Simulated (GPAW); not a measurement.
Computed results, one entry a study.

```
STM contrast on Hf2C(OH)2 MXene monolayer
1.0
     3.25853    0.00000    0.00000
    -1.62927    2.82198    0.00000
     0.00000    0.00000   21.12020
H O Hf C
2 2 2 1
Direct
  0.33333 0.66667 0.33144
  0.66667 0.33333 0.66856
  0.33333 0.66667 0.37779
  0.66667 0.33333 0.62221
  0.66667 0.33333 0.44194
  0.33333 0.66667 0.55805
  0.00000 0.00000 0.50000
# method: GPAW, PAW setups; slab in vacuum (and 1 further level or step)
# program: GPAW 26.7.0
# settings of one run: mode pw, cutoff 500 eV, PBE, k mesh (12, 12), fermi-dirac smearing, smearing width 0.05 eV, nbands 160, dipole on, probe 4.8 Å, height 3 Å, vac 7 Å, STM (-1.5, 2) V
# cost: 2 runs, 8.5 min in all on 1 thread of AMD EPYC 9B45 (Zen 5), shared host (the runs of this entry)
# notes: The layer’s cell and atoms come from the relaxation; spin-orbit coupling and temperature are left out.
# work function, upper and lower face: 2.383 and 2.369 eV
# dipole along the normal: -8.6e-4 e Å, near the numerical noise
# corrugation at -1.5 V: 0.0470 Å
# corrugation at 2 V: 0.0737 Å
```

[Logs are printed without paths, hosts, clocks, repeated set-up lines and the standing remarks that a program may print on its own settings, such as how far it seeks lower states.]

[Hosts, paths, dates, database ids (printed as entryN), source tags and the programs' standing remarks are cut or masked in the printed files.]
